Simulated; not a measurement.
## SiBi (built on the sites of a database entry of SnSb): converging a phonon calculation

How do the frequencies of SiBi (built on the sites of a database entry of SnSb) move with q mesh, k mesh and cutoff?

Method: DFT LDA, scalar-relativistic, plane waves, PAW.

The structure was built from a prototype and need not be the compound's stable phase.

### Step 1. The structure

The structure is cubic, space group Fm-3m (No. 225). Conventional cell: a = 5.764 Å, b = 5.764 Å, c = 5.764 Å, α = 90.00°, β = 90.00°, γ = 90.00°. Si has 6 Bi at 2.88 Å nearest. Bi has 6 Si at 2.88 Å nearest. Farther neighbours are not listed.

### Step 2. Relaxing to small forces for the phonons

Phonons need a cell at rest on their own settings, so the relaxation is repeated with tight tolerances on forces and stress, using the mesh and the filling of the phonon run that follows.

Input file input.yaml:

```yaml
crystal:
  lattice:
    - [0.0, 2.8817854488, 2.8817854488]
    - [2.8817854488, 0.0, 2.8817854488]
    - [2.8817854488, 2.8817854488, 0.0]
  atoms:
    - { symbol: Si, position: [0.0, 0.0, 0.0] }
    - { symbol: Bi, position: [0.5, 0.5, 0.5] }
kpoints:
  mp_grid: { grid: [12, 12, 12] }
hamiltonian:
  xc: lda
scf:
  occupations: { method: methfessel_paxton, width: 0.2 }
output:
  forces: true
  stress: true
  eigenvalues: true
  write_density: true
  write_potential: true
  elf: true
  volumetric_format: npy
relax:
  adjacent_minimum: "off"
  f_tol: 0.001
  max_steps: 60
  cell: { stress_tol: 0.01 }
```

Run with:

```
> dft run input.yaml --threads 4 --pin off --max-ram 14336MiB --backend cpu --events-out ev --progress --plain --runs-dir out
```

Numbers of over 12 decimals in the logs are rounded to 6 here.

The program printed:

```text
Engine: dft, aarch64-unknown-linux-gnu
Pseudopotentials: kind: paw
Pseudopotential: Si, paw, valence charge 4, recommended cutoff 420 eV (normal), Si.paw
Pseudopotential: Bi, paw, valence charge 15, recommended cutoff 420 eV (normal), Bi.paw
Functional definition: SPW92
  exchange = slater_x
  correlation = pw_c
Crystal: 2 atoms, lattice volume = 47.865 Å³
Basis set: ecut = 420 eV, 941 PW (Γ)
[...]
--- Relaxed structure (3 steps of the walk, 3 accepted, 1 SCFs on fresh bases) ---
  F+E_penalty+E_count = -12693.75917487 eV   max|allowed force component| = 3.833e-29 eV/Å   (the final SCF, on the basis selected at the relaxed cell)
  cell:  # Å, volume = 47.8332 Å³
    - [0, 2.881154, 2.881154]
    - [2.881154, 0, 2.881154]
    - [2.881154, 2.881154, 0]
  atoms:
    - { symbol: Si, position: [0, 0, 0] }
    - { symbol: Bi, position: [0.5, 0.5, 0.5] }
[key lines of the parts left out:]
SCF converged after 5 iterations
Free energy (F): -12693.759175 eV
Fermi energy:    10.243942 eV
P = ⅓ Tr σ = 0.0001 GPa (0.001 kbar)
```

Run time: 5.2 s. Hardware: 4 threads of Arm Neoverse N1, shared host; peak memory 0.37 GiB.

Little changed from the start: no atom moved by 0.005 Å and no cell edge by 0.1 %.

This step gave:

| Quantity | Value |
| --- | --- |
| pressure | 9.22e-5 GPa |
| volume per atom | 23.92 Å³ |
| gap on the k-mesh | 0 eV |

Valence density in the ac plane of the conventional cell at fractional y = 0.000, with atoms of Si and Bi within 0.2 Å of it. It is the smooth field of the valence electrons, not physical close to the nuclei.

Ten even steps from '0' (0.1 e/Å³) to '9' (7.5 e/Å³), each cell a mean:
```
0000003785100000
0000001342000000
0000000010000000
0000000000000000
0000000000000000
2100000000000001
6410000000000025
9620000000000148
8510000000000037
4200000000000013
1000000000000000
0000000000000000
0000000000000000
0000000121000000
0000002564100000
0000014896200000
```
Columns run along a (5.8 Å), rows up along c (5.8 Å), edges of the conventional cell, whose origin can differ from the input's. Atoms in or near the plane, at fractional coordinates: Si at (0.00, 0.00), Si at (0.50, 0.50), Bi at (0.50, 0.00), Bi at (0.00, 0.50).

Electrostatic potential energy in the ac plane of the conventional cell at fractional y = 0.000, with atoms of Si and Bi within 0.2 Å of it. With pseudopotentials it is smooth inside the atoms' cores, unlike the true potential.

Ten even steps from '0' (-87 eV) to '9' (13 eV), each cell a mean:
```
3589984001699963
6799986435899986
8999998878999999
9999999999999999
8999999999999999
6789999878999986
1379997546899851
0168986334799730
0169996335899840
3589998667999864
7899999989999988
9999999999999999
9999999989999999
7899998667899998
4689985113799975
3479973001689863
```
Columns run along a (5.8 Å; values clipped at the 3rd and 97th percentile), rows up along c (5.8 Å), edges of the conventional cell, whose origin can differ from the input's. Atoms in or near the plane, at fractional coordinates: Si at (0.00, 0.00), Si at (0.50, 0.50), Bi at (0.50, 0.00), Bi at (0.00, 0.50).

ELF in the ac plane of the conventional cell at fractional y = 0.000, with atoms of Si and Bi within 0.2 Å of it. It is the smooth field of the valence electrons, not physical close to the nuclei.

Values, 16 rows by 16 columns, each cell a mean:
```
0.49 0.56 0.76 0.67 0.48 0.43 0.33 0.14 0.13 0.23 0.41 0.44 0.57 0.75 0.67 0.49
0.66 0.71 0.70 0.53 0.40 0.40 0.41 0.33 0.30 0.39 0.41 0.39 0.45 0.63 0.71 0.67
0.77 0.70 0.53 0.32 0.26 0.33 0.40 0.43 0.43 0.42 0.37 0.29 0.27 0.43 0.63 0.75
0.59 0.51 0.35 0.19 0.16 0.26 0.40 0.48 0.49 0.45 0.33 0.19 0.16 0.27 0.45 0.57
0.44 0.42 0.34 0.22 0.19 0.32 0.53 0.67 0.69 0.61 0.42 0.24 0.19 0.29 0.39 0.44
0.40 0.42 0.39 0.34 0.35 0.53 0.70 0.76 0.76 0.73 0.62 0.42 0.33 0.37 0.41 0.41
0.19 0.31 0.42 0.42 0.51 0.70 0.71 0.56 0.53 0.62 0.73 0.61 0.45 0.42 0.39 0.23
0.17 0.19 0.40 0.44 0.59 0.77 0.66 0.49 0.56 0.53 0.76 0.69 0.49 0.43 0.30 0.13
0.13 0.23 0.41 0.44 0.57 0.75 0.67 0.49 0.49 0.56 0.76 0.67 0.48 0.43 0.33 0.14
0.30 0.39 0.41 0.39 0.45 0.63 0.71 0.67 0.66 0.71 0.70 0.53 0.40 0.40 0.41 0.33
0.43 0.42 0.37 0.29 0.27 0.43 0.63 0.75 0.77 0.70 0.53 0.32 0.26 0.33 0.40 0.43
0.49 0.45 0.33 0.19 0.16 0.27 0.45 0.57 0.59 0.51 0.35 0.19 0.16 0.26 0.40 0.48
0.69 0.61 0.42 0.24 0.19 0.29 0.39 0.44 0.44 0.42 0.34 0.22 0.19 0.32 0.53 0.67
0.76 0.73 0.62 0.42 0.33 0.37 0.41 0.41 0.40 0.42 0.39 0.34 0.35 0.53 0.70 0.76
0.53 0.62 0.73 0.61 0.45 0.42 0.39 0.23 0.19 0.31 0.42 0.42 0.51 0.70 0.71 0.56
0.56 0.53 0.76 0.69 0.49 0.43 0.30 0.13 0.17 0.19 0.40 0.44 0.59 0.77 0.66 0.49
```
Columns run along a (5.8 Å), rows up along c (5.8 Å), edges of the conventional cell, whose origin can differ from the input's. Atoms in or near the plane, at fractional coordinates: Si at (0.00, 0.00), Si at (0.50, 0.50), Bi at (0.50, 0.00), Bi at (0.00, 0.50).

The forces vanish by symmetry and the pressure is 0.000 GPa, within the tolerances set. The cell now holds 23.92 Å³/atom.

### Step 3. Phonons on a q mesh

Stability and thermal properties need the whole zone. Linear response on a 4×4×4 q mesh gives force constants as far as a supercell of that size would.

Input file input.yaml:

```yaml
crystal:
  lattice:
    - [0.0, 2.8811536828, 2.8811536828]
    - [2.8811536828, 0.0, 2.8811536828]
    - [2.8811536828, 2.8811536828, 0.0]
  atoms:
    - { symbol: Si, position: [0.0, 0.0, 0.0] }
    - { symbol: Bi, position: [0.5, 0.5, 0.5] }
kpoints:
  mp_grid: { grid: [12, 12, 12] }
hamiltonian:
  xc: lda
scf:
  occupations: { method: methfessel_paxton, width: 0.2 }
output:
  eigenvalues: true
phonons:
  method: dfpt
  qmesh: [4, 4, 4]
  temperatures: { t_max: 1000, t_step: 50 }
  qpath:
    path:
      - [[0.0, 0.0, 0.0], [0.5, 0.0, 0.5], [0.625, 0.25, 0.625]]
      - [[0.375, 0.375, 0.75], [0.0, 0.0, 0.0], [0.5, 0.5, 0.5], [0.5, 0.25, 0.75], [0.5, 0.0, 0.5]]
    npoints: 10
```

The program printed:

```text
[...]
Crystal: 2 atoms, lattice volume = 47.833 Å³
Basis set: ecut = 420 eV, 941 PW (Γ), exchange–correlation on 60×60×60 points (8 copies of the dense FFT grid, shifted against one another)
Bands: 14, of which v1, the nominal top of the filled ones, is band 10 counted from 1 (9 counted from 0)
Symmetry: 48 space group operations
k-points: 72 of 1728
[...]
SCF iter   1: F=—  HF=-12693.761086 eV  |F-HF|=—  |Δ(HF+E_count)|=         —  Δρ=4.21e-3  dr2=6.02e-3  ethr=1.77e-3  ⟨swp⟩=5.4  Hψ=5567  notcnv=0
[...]
SCF iter   9: F=-12693.759175 eV  HF=-12693.759175 eV  |F-HF|=3.64e-12  |Δ(HF+E_count)|=  4.00e-11  S|Δr|=    0.00e0  Δρ=5.61e-8  dr2=2.00e-12  ethr=1.00e-12  ⟨swp⟩=6.3  Hψ=4499  notcnv=0
SCF 1 converged in 9 iterations: F = -12693.759175 eV  dr2 = 2.00e-12
[...]
phonons: the bands overlap, so this run is a metal and interpolates without the dipole-dipole term. If the crystal is really an insulator or semiconductor, its LO-TO splitting is missing
NSCF: frozen V_eff on 72 k-points
WARN: eigensolver did not converge in 6 slots of this pass, the one above among them; of largest residual over every band (k=5): 1 band(s) unlocked (lowest unlocked band 13, counted from 0; max residual 3.99e-4 eV among the unlocked bands, 3.99e-4 eV over every band); of lowest unlocked band (k=1): band 13
[...]
DFPT response loops at q = (0, 0, 0) (fractional): preconditioner auto → Kerker (q_TF=auto, 2.339 Å⁻¹) (partly filled bands, converged f_vac=0.000); β = 1.00, the filter's whole step (`scf.mixing.beta` (0.50) is not read by the response loops under this deck's `scf.mixing.preconditioner`; to damp them name `kerker` or `kerker_dos`, under which they read `scf.mixing.beta`, and type it under 1.00, their step now; both keys bind the ground state too); Broyden in place of MSR1
[...]
SCF converged after 9 iterations
[...]
Free energy (F): -12693.759175 eV
[...]
Internal energy: -12693.758928 eV  (E = F + TS)
E sigma→0 (E₀):  -12693.759113 eV
Entropy (-TS):   -0.000248 eV (-0.124 meV/atom)
Fermi energy:    10.243942 eV
[...]
--- Band table (eV; the first three rows and the last of 72) ---
  k-point 0: bands = [... 6 lower, 7.5535, 9.5233, 9.5233, 9.5233, 15.1529, 15.1529, 15.1529, 15.7286]
  k-point 1: bands = [... 6 lower, 6.8868, 9.5298, 9.5298, 9.9664, 14.6366, 14.6366, 14.7253, 15.7096]
  k-point 2: bands = [... 6 lower, 5.6425, 9.5611, 9.5611, 10.5512, 13.6859, 13.6859, 13.9647, 15.8716]
  k-point 71: bands = [... 6 lower, 3.0247, 5.4430, 5.4430, 11.5768, 11.7652, 15.9600, 15.9600, 18.8669]
--- Phonons (Γ-DFPT): 2 representative perturbations + reference (Σ response iterations 6) ---
  ASR residual: 9.573e-5 → 0.000e0 eV/Å²; symmetrization residual: 5.342e-6 eV/Å²
  ASR residual per site (eV/Å²): 6.13e-6 9.57e-5
  Γ frequencies (cm⁻¹): 0.00 0.00 0.00 140.23 140.23 140.23
--- Phonons (arbitrary-q DFPT): 8 irreducible q on the 4×4×4 mesh ---
  q = [0.0000, 0.0000, 0.0000] (star 1, of the zone-centre solve; hermiticity 5.97e-6, symmetrization 3.43e-12): -0.00 -0.00 -0.00 140.23 140.23 140.23
  q = [0.0000, 0.0000, 0.2500] (star 8, 2 solved perturbations on 936 of 1728 k-point pairs; hermiticity 1.89e-6, symmetrization 5.95e-13): 52.78 52.78 69.58 162.40 162.40 204.53
[...]
q = [0.0000, 0.2500, 0.2500] (star 6, 4 solved perturbations in 1608 linear systems a pass and spin channel, the states on 510 of 1728 k-point pairs; hermiticity 1.32e-6, symmetrization 2.51e-13): 29.20 29.20 84.42 132.72 132.72 223.51
[...]
sum rule: each row above includes the acoustic sum rule's correction from the zone centre's row sums; it moved no ω² by more than (0.35 cm⁻¹)²
  mesh force constants: q→R imaginary residual 3.79e-18; ASR residual 9.573e-5 → 0.000e0 eV/Å²; symmetrization residual 3.553e-15 eV/Å²
  interpolated dispersion: 62 rows × 6 modes
  density of states and harmonic sums: on the 20×20×20 q-mesh, interpolated from the force constants of a 4×4×4 supercell (no non-analytic term)
  largest difference from the sums on the solved wave vectors: F 1.14e-2 eV, S 1.54e-5 and C_V 4.01e-6 eV/K
  zero-point energy: 0.047413 eV/cell   skipped modes (ω ≤ 0): 3   left out of the sums: 6.25e-5 of the cell's modes: C_V's classical limit lies that fraction below 3 k_B per atom; for a crystal, a wire or a layer, F and S can be off by more, and a phonons.interpolated_qmesh denser along its periods is the remedy for the sampling
```

The job ended after 6.9 min (4 threads; peak memory 2.9 GiB).

In the SCF lines HF is the Harris–Foulkes energy and dr2 the Hartree energy of the density residual, in eV; the loop may stop once dr2 is under the threshold and the program's other checks hold. Hψ counts applications of the Hamiltonian.

This step gave:

| Quantity | Value |
| --- | --- |
| sum-rule residual before enforcement | 9.57e-5 eV/Å² |
| lowest frequency on the path | 0 cm⁻¹ |
| point group | m-3m |
| highest frequency on the path or at a solved wavevector | 260.6 cm⁻¹ |
| mean frequency | 127.5 cm⁻¹ |
| Debye temperature (second moment) | 268 K |
| logarithmic mean frequency | 107.6 cm⁻¹ |
| highest optical mode at the zone centre (no LO-TO term) | 140.2 cm⁻¹ |
| lowest optical zone-centre mode | 140.2 cm⁻¹ |
| lowest mode on the q mesh (acoustic modes at Γ apart) | 28.81 cm⁻¹ |
| zero-point energy per atom | 23.71 meV |
| heat capacity at 300 K | 23.99 J/(mol atoms K) |
| vibrational entropy at 300 K | 41.93 J/(mol atoms K) |
| edges of the widest gap between branches, on path and mesh | 99.4, 126.1 cm⁻¹ |

Frequencies (cm⁻¹) solved at each irreducible wavevector; negative means imaginary. Frequencies by wavevector, by row:

```
q in reciprocal lattice units  star  mode 1  mode 2  mode 3  mode 4  mode 5  mode 6
                        0 0 0     1       0       0       0   140.2   140.2   140.2
                     0 0 0.25     8    52.8    52.8    69.6   162.4   162.4   204.5
                     0 0 -0.5     4    79.8    79.8    99.4   221.8   221.8   260.6
                  0 0.25 0.25     6    29.2    29.2    84.4   132.7   132.7   223.5
                  0 0.25 -0.5    24    62.6    68.7      75   190.5   194.2   209.5
                 0 0.25 -0.25    12      48    78.8    89.3   160.3   212.6   233.7
                  0 -0.5 -0.5     3    28.8    28.8    51.8   127.8   127.8   181.8
              0.25 -0.5 -0.25     6    48.2    48.2    79.3   174.4   174.4   212.9
```

Interpolated from a 4×4×4 q mesh. The phonon branches at the labelled points (cm⁻¹):

```
    point  branch 1  branch 2  branch 3  branch 4  branch 5  branch 6
        Γ         0         0         0       140       140       140
  halfway        29        29        84       133       133       224
        X        29        29        52       128       128       182
  halfway        40        45        50       150       152       179
        U        46        64        70       176       189       195
jump to K        46        64        70       176       189       195
  halfway        44        66        80       140       191       221
        Γ         0         0         0       140       140       140
  halfway        53        53        70       162       162       204
        L        80        80        99       222       222       261
  halfway        70        73        88       198       206       233
        W        48        48        79       174       174       213
  halfway        42        49        58       153       176       178
        X        29        29        52       128       128       182
```

The phonon branches as a text plot (rows in cm⁻¹):

```
    255 |                                      *****
    244 |                                           **
    233 |                   ****              *       *
    223 |      **               *            *  *****  **
    212 |    **  *         ****                *    **   ***
    201 |         **       *   * *          *        ***    *
    190 |   *       *    **     *          *  *        **    *
    179 |            ******       **         *          *********
    168 |  *            *  ****  *  *     *                ** *
    157 |                      *  **     *  *                *
    147 | *            *            **  * **                  *
    136 |***   ****** *         *   ******                     **
    125 |   ***      *           ***                            *
    114 |
    103 |                                       ***
     92 |                   ****              **   ****
     81 |    *****         **** *            *  ****** *****
     71 |         **     ***   ***          * **     ***    *
     60 |   *       *   ***      ***       * *         **    *
     49 |  *         ************ **      ***            ********
     38 |              *         *  *    **                   **
     27 | * ***********           ****   *                     **
     16 | **                         *  *
      5 |*                            **
         Γ           X  U|K            Γ         L        W     X
```

Symmetry leaves 8 wavevectors to solve. The lowest mode among them, the acoustic zeros apart, lies at q = (0, -0.5, -0.5) and is real, 28.8 cm⁻¹.

(Part 1 of 3 ends here.)

[Logs are printed without paths, hosts, clocks, repeated set-up lines and the standing remarks that a program may print on its own settings, such as how far it seeks lower states.]

[Hosts, paths, dates, database ids (printed as entryN), source tags and the programs' standing remarks are cut or masked in the printed files.]
